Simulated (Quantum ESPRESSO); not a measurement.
## FeSi (P2_13): zone-centre phonons

Which modes does FeSi (P2_13) have at the zone centre?

Program: Quantum ESPRESSO 7.5. Level of theory: DFT LDA, scalar-relativistic, plane waves, PseudoDojo norm-conserving pseudopotentials. Results are calculated unless marked as measured.

The database entry behind the starting cell differs from later determinations by our own check (an axis about 1.4 % long against later determinations), so it need not match the best structure at ambient conditions.

## (1) The structure

It takes space group P2_13 (No. 198, cubic). The conventional cell has a = 4.551 Å, b = 4.551 Å, c = 4.551 Å, α = 90.00°, β = 90.00°, γ = 90.00°. Fe has 7 Si at 2.32 to 2.55 Å nearest. Nearest to Si lie 7 Fe at 2.32 to 2.55 Å. Farther neighbours are not listed.

## (2) A probe with smearing

Before anything dear is run, a loose run with smearing shows whether this is a metal and how far the cell is from rest.

probe.in

```
&control
   calculation = 'scf'
   prefix = 'x'
   outdir = './tmp'
   pseudo_dir = './pseudo'
   tprnfor = .true.
   tstress = .true.
   verbosity = 'high'
/
&system
   ibrav = 1
   celldm(1) = 8.59957668
   nat = 8
   ntyp = 2
   ecutwfc = 90.0
   occupations = 'smearing'
   smearing = 'gaussian'
   degauss = 0.01
/
&electrons
   conv_thr = 1.0d-07
   mixing_beta = 0.7
   electron_maxstep = 100
/
ATOMIC_SPECIES
 Fe     55.8450  Fe.upf
 Si     28.0850  Si.upf
ATOMIC_POSITIONS crystal
 Fe     0.136520000   0.136520000   0.136520000
 Fe     0.363480000   0.863480000   0.636520000
 Fe     0.636520000   0.363480000   0.863480000
 Fe     0.863480000   0.636520000   0.363480000
 Si     0.842400000   0.842400000   0.842400000
 Si     0.657600000   0.157600000   0.342400000
 Si     0.342400000   0.657600000   0.157600000
 Si     0.157600000   0.342400000   0.657600000
K_POINTS automatic
 4 4 4 0 0 0
```

Launch:

```
$ OMP_NUM_THREADS=1 mpirun -n 8 pw.x -nk 8 -in probe.in > probe.out
```

The program printed:

```text
[banners, grids, parts of the stress and lines that vanish by symmetry left out]
Program PWSCF v.7.5
     bravais-lattice index     =            1
     lattice parameter (alat)  =       8.5996  a.u.
[...]
kinetic-energy cutoff     =      90.0000  Ry
     charge density cutoff     =     360.0000  Ry
     scf convergence threshold =      1.0E-07
[...]
Exchange-correlation= SLA  PW   NOGX NOGC
                           (   1   4   0   0   0   0   0)
[...]
12 Sym. Ops. (no inversion) found ( 9 have fractional translation)
[...]
(     0          1          0      )
                  (     0          0          1      )
[...]
(  0.0000000  1.0000000  0.0000000 )
                  (  0.0000000  0.0000000  1.0000000 )
[...]
(     0         -1          0      )       (  0.0000000 )
[...]
End of self-consistent calculation
[...]
the Fermi energy is    15.1352 ev
!    total energy              =   -1036.38323270 Ry
[...]
convergence has been achieved in   9 iterations
[...]
atom    1 type  1   force =    -0.00850340   -0.00850340   -0.00850340
     atom    2 type  1   force =     0.00850340    0.00850340   -0.00850340
     atom    3 type  1   force =    -0.00850340    0.00850340    0.00850340
     atom    4 type  1   force =     0.00850340   -0.00850340    0.00850340
     atom    5 type  2   force =    -0.00699342   -0.00699342   -0.00699342
     atom    6 type  2   force =     0.00699342    0.00699342   -0.00699342
     atom    7 type  2   force =    -0.00699342    0.00699342    0.00699342
     atom    8 type  2   force =     0.00699342   -0.00699342    0.00699342
[...]
Total force =     0.038139     Total SCF correction =     0.000038
[...]
total   stress  (Ry/bohr**3)                   (kbar)     P=     -249.59
[...]
XML data file, charge density, pseudopotentials, collected wavefunctions

   JOB DONE.
```

The job ended after 24 s (8 MPI ranks of Arm Neoverse V1, shared host).

Numbers from this step:

```
volume per atom   : 11.78 Å³
pressure          : -24.96 GPa
gap on the k-mesh : 0.1239 eV
```

A gap of 0.12 eV on this mesh is too small to trust, so smearing is kept; the start stands at -25 GPa.

## (3) Relaxation

The relaxation runs at a cutoff a fifth above that of the response, since stress converges more slowly with the basis than frequencies do. Forces and stress are brought to rest with tight thresholds.

relax.in, as its differences from probe.in of step 2:

```diff
@@ -1,3 +1,3 @@
 &control
-   calculation = 'scf'
+   calculation = 'vc-relax'
    prefix = 'x'
@@ -7,3 +7,5 @@
    tstress = .true.
-   verbosity = 'high'
+   forc_conv_thr = 2.0d-05
+   etot_conv_thr = 1.0d-07
+   nstep = 40
 /
@@ -14,11 +16,16 @@
    ntyp = 2
-   ecutwfc = 90.0
+   ecutwfc = 108
    occupations = 'smearing'
    smearing = 'gaussian'
-   degauss = 0.01
+   degauss = 0.002
 /
 &electrons
-   conv_thr = 1.0d-07
+   conv_thr = 1.0d-11
    mixing_beta = 0.7
    electron_maxstep = 100
+/
+&ions
+/
+&cell
+   press_conv_thr = 0.2
 /
```

Launch:

```
$ OMP_NUM_THREADS=1 mpirun -n 8 pw.x -nk 8 -in relax.in > relax.out
```

The program printed:

```text
[banners, grids, parts of the stress and lines that vanish by symmetry left out]
[banner, memory and clock lines left out]
Program PWSCF v.7.5

[...]
kinetic-energy cutoff     =     108.0000  Ry
     charge density cutoff     =     432.0000  Ry
     scf convergence threshold =      1.0E-11
[...]
energy convergence thresh.=      1.0E-07
     force convergence thresh. =      2.0E-05
     press convergence thresh. =      2.0E-01
     Exchange-correlation= SLA  PW   NOGX NOGC
                           (   1   4   0   0   0   0   0)
[...]
12 Sym. Ops. (no inversion) found ( 9 have fractional translation)
[...]
number of k points=    11  Gaussian smearing, width (Ry)=  0.0020
[...]
End of self-consistent calculation
[...]
the Fermi energy is    15.1223 ev
!    total energy              =   -1036.38149090 Ry
[...]
convergence has been achieved in  12 iterations
[...]
atom    1 type  1   force =    -0.00906306   -0.00906306   -0.00906306
     atom    2 type  1   force =     0.00906306    0.00906306   -0.00906306
     atom    3 type  1   force =    -0.00906306    0.00906306    0.00906306
     atom    4 type  1   force =     0.00906306   -0.00906306    0.00906306
     atom    5 type  2   force =    -0.00785297   -0.00785297   -0.00785297
     atom    6 type  2   force =     0.00785297    0.00785297   -0.00785297
     atom    7 type  2   force =    -0.00785297    0.00785297    0.00785297
     atom    8 type  2   force =     0.00785297   -0.00785297    0.00785297
     Total force =     0.041542     Total SCF correction =     0.000000
[...]
total   stress  (Ry/bohr**3)                   (kbar)     P=     -249.85
[...]
number of bfgs steps    =   0
[...]
CELL_PARAMETERS (alat=  8.59957668)
[...]
ATOMIC_POSITIONS (crystal)
Fe               0.1354661036        0.1354661036        0.1354661036
Fe               0.3645338964        0.8645338964        0.6354661036
Fe               0.6354661036        0.3645338964        0.8645338964
Fe               0.8645338964        0.6354661036        0.3645338964
[...]
New effective cutoffs (rho, wfc):  471.02  117.76
[...]
End of self-consistent calculation
[...]
the Fermi energy is    17.6635 ev
!    total energy              =   -1036.45241866 Ry
[...]
convergence has been achieved in  10 iterations
[...]
atom    1 type  1   force =     0.00386148    0.00386148    0.00386148
     atom    2 type  1   force =    -0.00386148   -0.00386148    0.00386148
     atom    3 type  1   force =     0.00386148   -0.00386148   -0.00386148
     atom    4 type  1   force =    -0.00386148    0.00386148   -0.00386148
     atom    5 type  2   force =    -0.00204522   -0.00204522   -0.00204522
     atom    6 type  2   force =     0.00204522    0.00204522   -0.00204522
[...]
Total force =     0.015137     Total SCF correction =     0.000001
[...]
total   stress  (Ry/bohr**3)                   (kbar)     P=       17.69
[...]
number of bfgs steps    =   1
[...]
CELL_PARAMETERS (alat=  8.59957668)
[...]
ATOMIC_POSITIONS (crystal)
[...]
New effective cutoffs (rho, wfc):  468.54  117.13
[...]
End of self-consistent calculation
[...]
the Fermi energy is    17.4999 ev
!    total energy              =   -1036.45277329 Ry
[...]
convergence has been achieved in  10 iterations
[...]
number of bfgs steps    =   4
[...]
New effective cutoffs (rho, wfc):  469.24  117.31
[...]
the Fermi energy is    17.5463 ev
!    total energy              =   -1036.45291027 Ry
[...]
convergence has been achieved in   8 iterations
[...]
Total force =     0.001102     Total SCF correction =     0.000001
[...]
total   stress  (Ry/bohr**3)                   (kbar)     P=        0.02
[...]
number of bfgs steps    =   5
[...]
New effective cutoffs (rho, wfc):  469.27  117.32
[...]
the Fermi energy is    17.5484 ev
!    total energy              =   -1036.45291156 Ry
[...]
convergence has been achieved in   7 iterations
[...]
Total force =     0.000744     Total SCF correction =     0.000001
[...]
total   stress  (Ry/bohr**3)                   (kbar)     P=        0.08
[...]
number of bfgs steps    =   6
[...]
New effective cutoffs (rho, wfc):  469.29  117.32
[...]
the Fermi energy is    17.5497 ev
!    total energy              =   -1036.45291233 Ry
[...]
convergence has been achieved in   8 iterations
[...]
Total force =     0.000195     Total SCF correction =     0.000000
[...]
total   stress  (Ry/bohr**3)                   (kbar)     P=        0.05
[...]
number of bfgs steps    =   7
[...]
CELL_PARAMETERS (alat=  8.59957668)
[...]
ATOMIC_POSITIONS (crystal)
[...]
New effective cutoffs (rho, wfc):  469.28  117.32
[...]
End of self-consistent calculation
[...]
the Fermi energy is    17.5495 ev
!    total energy              =   -1036.45291238 Ry
[...]
convergence has been achieved in   7 iterations
[...]
Total force =     0.000034     Total SCF correction =     0.000000
[...]
total   stress  (Ry/bohr**3)                   (kbar)     P=        0.01
[...]
bfgs converged in   9 scf cycles and   8 bfgs steps
[...]
End of BFGS Geometry Optimization
     Final enthalpy           =   -1036.4529123791 Ry
     File ./tmp/x.bfgs deleted, as requested
[...]
CELL_PARAMETERS (alat=  8.59957668)
[...]
ATOMIC_POSITIONS (crystal)
[...]
Si               0.3409125592        0.6590874408        0.1590874408
Si               0.1590874408        0.3409125592        0.6590874408
[...]
Final scf calculation at the relaxed structure.
[...]
kinetic-energy cutoff     =     108.0000  Ry
     charge density cutoff     =     432.0000  Ry
     scf convergence threshold =      2.6E-13
[...]
press convergence thresh. =      2.0E-01
     Exchange-correlation= SLA  PW   NOGX NOGC
                           (   1   4   0   0   0   0   0)
[...]
12 Sym. Ops. (no inversion) found ( 9 have fractional translation)
[...]
number of k points=    11  Gaussian smearing, width (Ry)=  0.0020
[...]
End of self-consistent calculation
[...]
the Fermi energy is    17.5495 ev
!    total energy              =   -1036.45284958 Ry
[...]
convergence has been achieved in  13 iterations
[...]
atom    1 type  1   force =    -0.00000776   -0.00000776   -0.00000776
     atom    2 type  1   force =     0.00000776    0.00000776   -0.00000776
     atom    3 type  1   force =    -0.00000776    0.00000776    0.00000776
     atom    4 type  1   force =     0.00000776   -0.00000776    0.00000776
     atom    5 type  2   force =     0.00000591    0.00000591    0.00000591
     atom    6 type  2   force =    -0.00000591   -0.00000591    0.00000591
     atom    7 type  2   force =     0.00000591   -0.00000591   -0.00000591
     atom    8 type  2   force =    -0.00000591    0.00000591   -0.00000591
     Total force =     0.000034     Total SCF correction =     0.000000
[...]
total   stress  (Ry/bohr**3)                   (kbar)     P=       -0.02
[...]
XML data file, charge density, pseudopotentials, collected wavefunctions
```

Run time: 3.8 min. Hardware: 8 MPI ranks; 30 min of CPU time.

The steps of the relaxation:

```csv
step,energy less that of the first step (eV),largest force (eV/Å),pressure (GPa),volume (Å³)
1,0.0000,0.4036,-24.98,94.24
2,-0.9650,0.1720,1.77,82.74
3,-0.9698,0.0895,-0.43,83.40
4,-0.9710,0.0619,-0.23,83.32
5,-0.9717,0.0204,-0.04,83.23
6,-0.9717,0.0123,0.00,83.21
7,-0.9717,0.0094,0.01,83.20
8,-0.9717,0.0023,0.01,83.20
9,-0.9717,0.0004,0.00,83.20
10,-0.9709,0.0003,0.00,83.20
```

```
conventional cell, symmetrised  before  after   change
                         a (Å)   4.551  4.366   -4.1 %
                         b (Å)   4.551  4.366   -4.1 %
                         c (Å)   4.551  4.366   -4.1 %
              volume (Å³/atom)   11.78  10.40  -11.7 %
```

The atoms that moved most (Å, as changes of fractional coordinates times the final cell):

```csv
atom,dx,dy,dz,length
Si5,-0.006,-0.006,-0.006,0.011
Si8,0.006,-0.006,0.006,0.011
Si6,0.006,0.006,-0.006,0.011
Si7,-0.006,0.006,0.006,0.011
```

The relaxed structure:

```
Fe Si
1.0
     4.36554    0.00000    0.00000
     0.00000    4.36554    0.00000
     0.00000    0.00000    4.36554
Fe Si
4 4
Cartesian
  0.5972 0.5972 0.5972
  1.5855 3.7683 2.7800
  2.7800 1.5855 3.7683
  3.7683 2.7800 1.5855
  3.6710 3.6710 3.6710
  2.8773 0.6945 1.4883
  1.4883 2.8773 0.6945
  0.6945 1.4883 2.8773
```

The last row of the table of steps is pw.x's closing run on a basis chosen anew for the final cell, so its energy can jump.

Read from the output:

```
volume per atom   : 10.40 Å³
pressure          : -0.002 GPa
gap on the k-mesh : 0.1470 eV
```

The volume changes by -11.7 % from the cell with which this run began.

## (4) Ground state

Perturbation theory inherits every error of the wavefunctions, so the threshold is set near the limit of the arithmetic. Smearing stays on, as the first look found no gap above 0.3 eV.

scf.in

```
&control
   calculation = 'scf'
   prefix = 'x'
   outdir = './tmp'
   pseudo_dir = './pseudo'
   tprnfor = .true.
   tstress = .true.
/
&system
   ibrav = 1
   celldm(1) = 8.24967857
   nat = 8
   ntyp = 2
   ecutwfc = 90.0
   occupations = 'smearing'
   smearing = 'gaussian'
   degauss = 0.002
/
&electrons
   conv_thr = 1.0d-12
   mixing_beta = 0.7
   electron_maxstep = 100
/
ATOMIC_SPECIES
 Fe     55.8450  Fe.upf
 Si     28.0850  Si.upf
ATOMIC_POSITIONS crystal
 Fe     0.136803384   0.136803384   0.136803384
 Fe     0.363196616   0.863196616   0.636803384
 Fe     0.636803384   0.363196616   0.863196616
 Fe     0.863196616   0.636803384   0.363196616
 Si     0.840912559   0.840912559   0.840912559
 Si     0.659087441   0.159087441   0.340912559
 Si     0.340912559   0.659087441   0.159087441
 Si     0.159087441   0.340912559   0.659087441
K_POINTS automatic
 4 4 4 0 0 0
```

Launch:

```
$ OMP_NUM_THREADS=1 mpirun -n 8 pw.x -nk 8 -in scf.in > scf.out
```

The program printed:

```text
[banners, grids, parts of the stress and lines that vanish by symmetry left out]
[banner, memory and clock lines left out]
Program PWSCF v.7.5

[...]
kinetic-energy cutoff     =      90.0000  Ry
     charge density cutoff     =     360.0000  Ry
     scf convergence threshold =      1.0E-12
[...]
Exchange-correlation= SLA  PW   NOGX NOGC
                           (   1   4   0   0   0   0   0)
[...]
12 Sym. Ops. (no inversion) found ( 9 have fractional translation)
[...]
number of k points=    11  Gaussian smearing, width (Ry)=  0.0020
[...]
End of self-consistent calculation
[...]
the Fermi energy is    17.5494 ev
!    total energy              =   -1036.45266975 Ry
[...]
convergence has been achieved in  11 iterations
[...]
atom    1 type  1   force =    -0.00000873   -0.00000873   -0.00000873
     atom    2 type  1   force =     0.00000873    0.00000873   -0.00000873
     atom    3 type  1   force =    -0.00000873    0.00000873    0.00000873
     atom    4 type  1   force =     0.00000873   -0.00000873    0.00000873
     atom    5 type  2   force =     0.00000514    0.00000514    0.00000514
     atom    6 type  2   force =    -0.00000514   -0.00000514    0.00000514
     atom    7 type  2   force =     0.00000514   -0.00000514   -0.00000514
     atom    8 type  2   force =    -0.00000514    0.00000514   -0.00000514
     Total force =     0.000035     Total SCF correction =     0.000001
[...]
total   stress  (Ry/bohr**3)                   (kbar)     P=       -0.62
[...]
XML data file, charge density, pseudopotentials, collected wavefunctions
```

Run time: 19 s. Hardware: 8 MPI ranks; 2.6 min of CPU time.

Read from the output:

| Quantity | Value |
| --- | --- |
| pressure | -0.062 GPa |
| gap on the k-mesh | 0.1469 eV |

The cell stands at -0.062 GPa, close enough for phonons.

(Part 1 of 3 ends here.)

[Host names and launcher messages were left out of these logs when they were recorded.]

[Logs are printed without paths, hosts, clocks, repeated set-up lines and the standing remarks that a program may print on its own settings, such as how far it seeks lower states.]

[Hosts, paths, dates, database ids (printed as entryN), source tags and the programs' standing remarks are cut or masked in the printed files.]
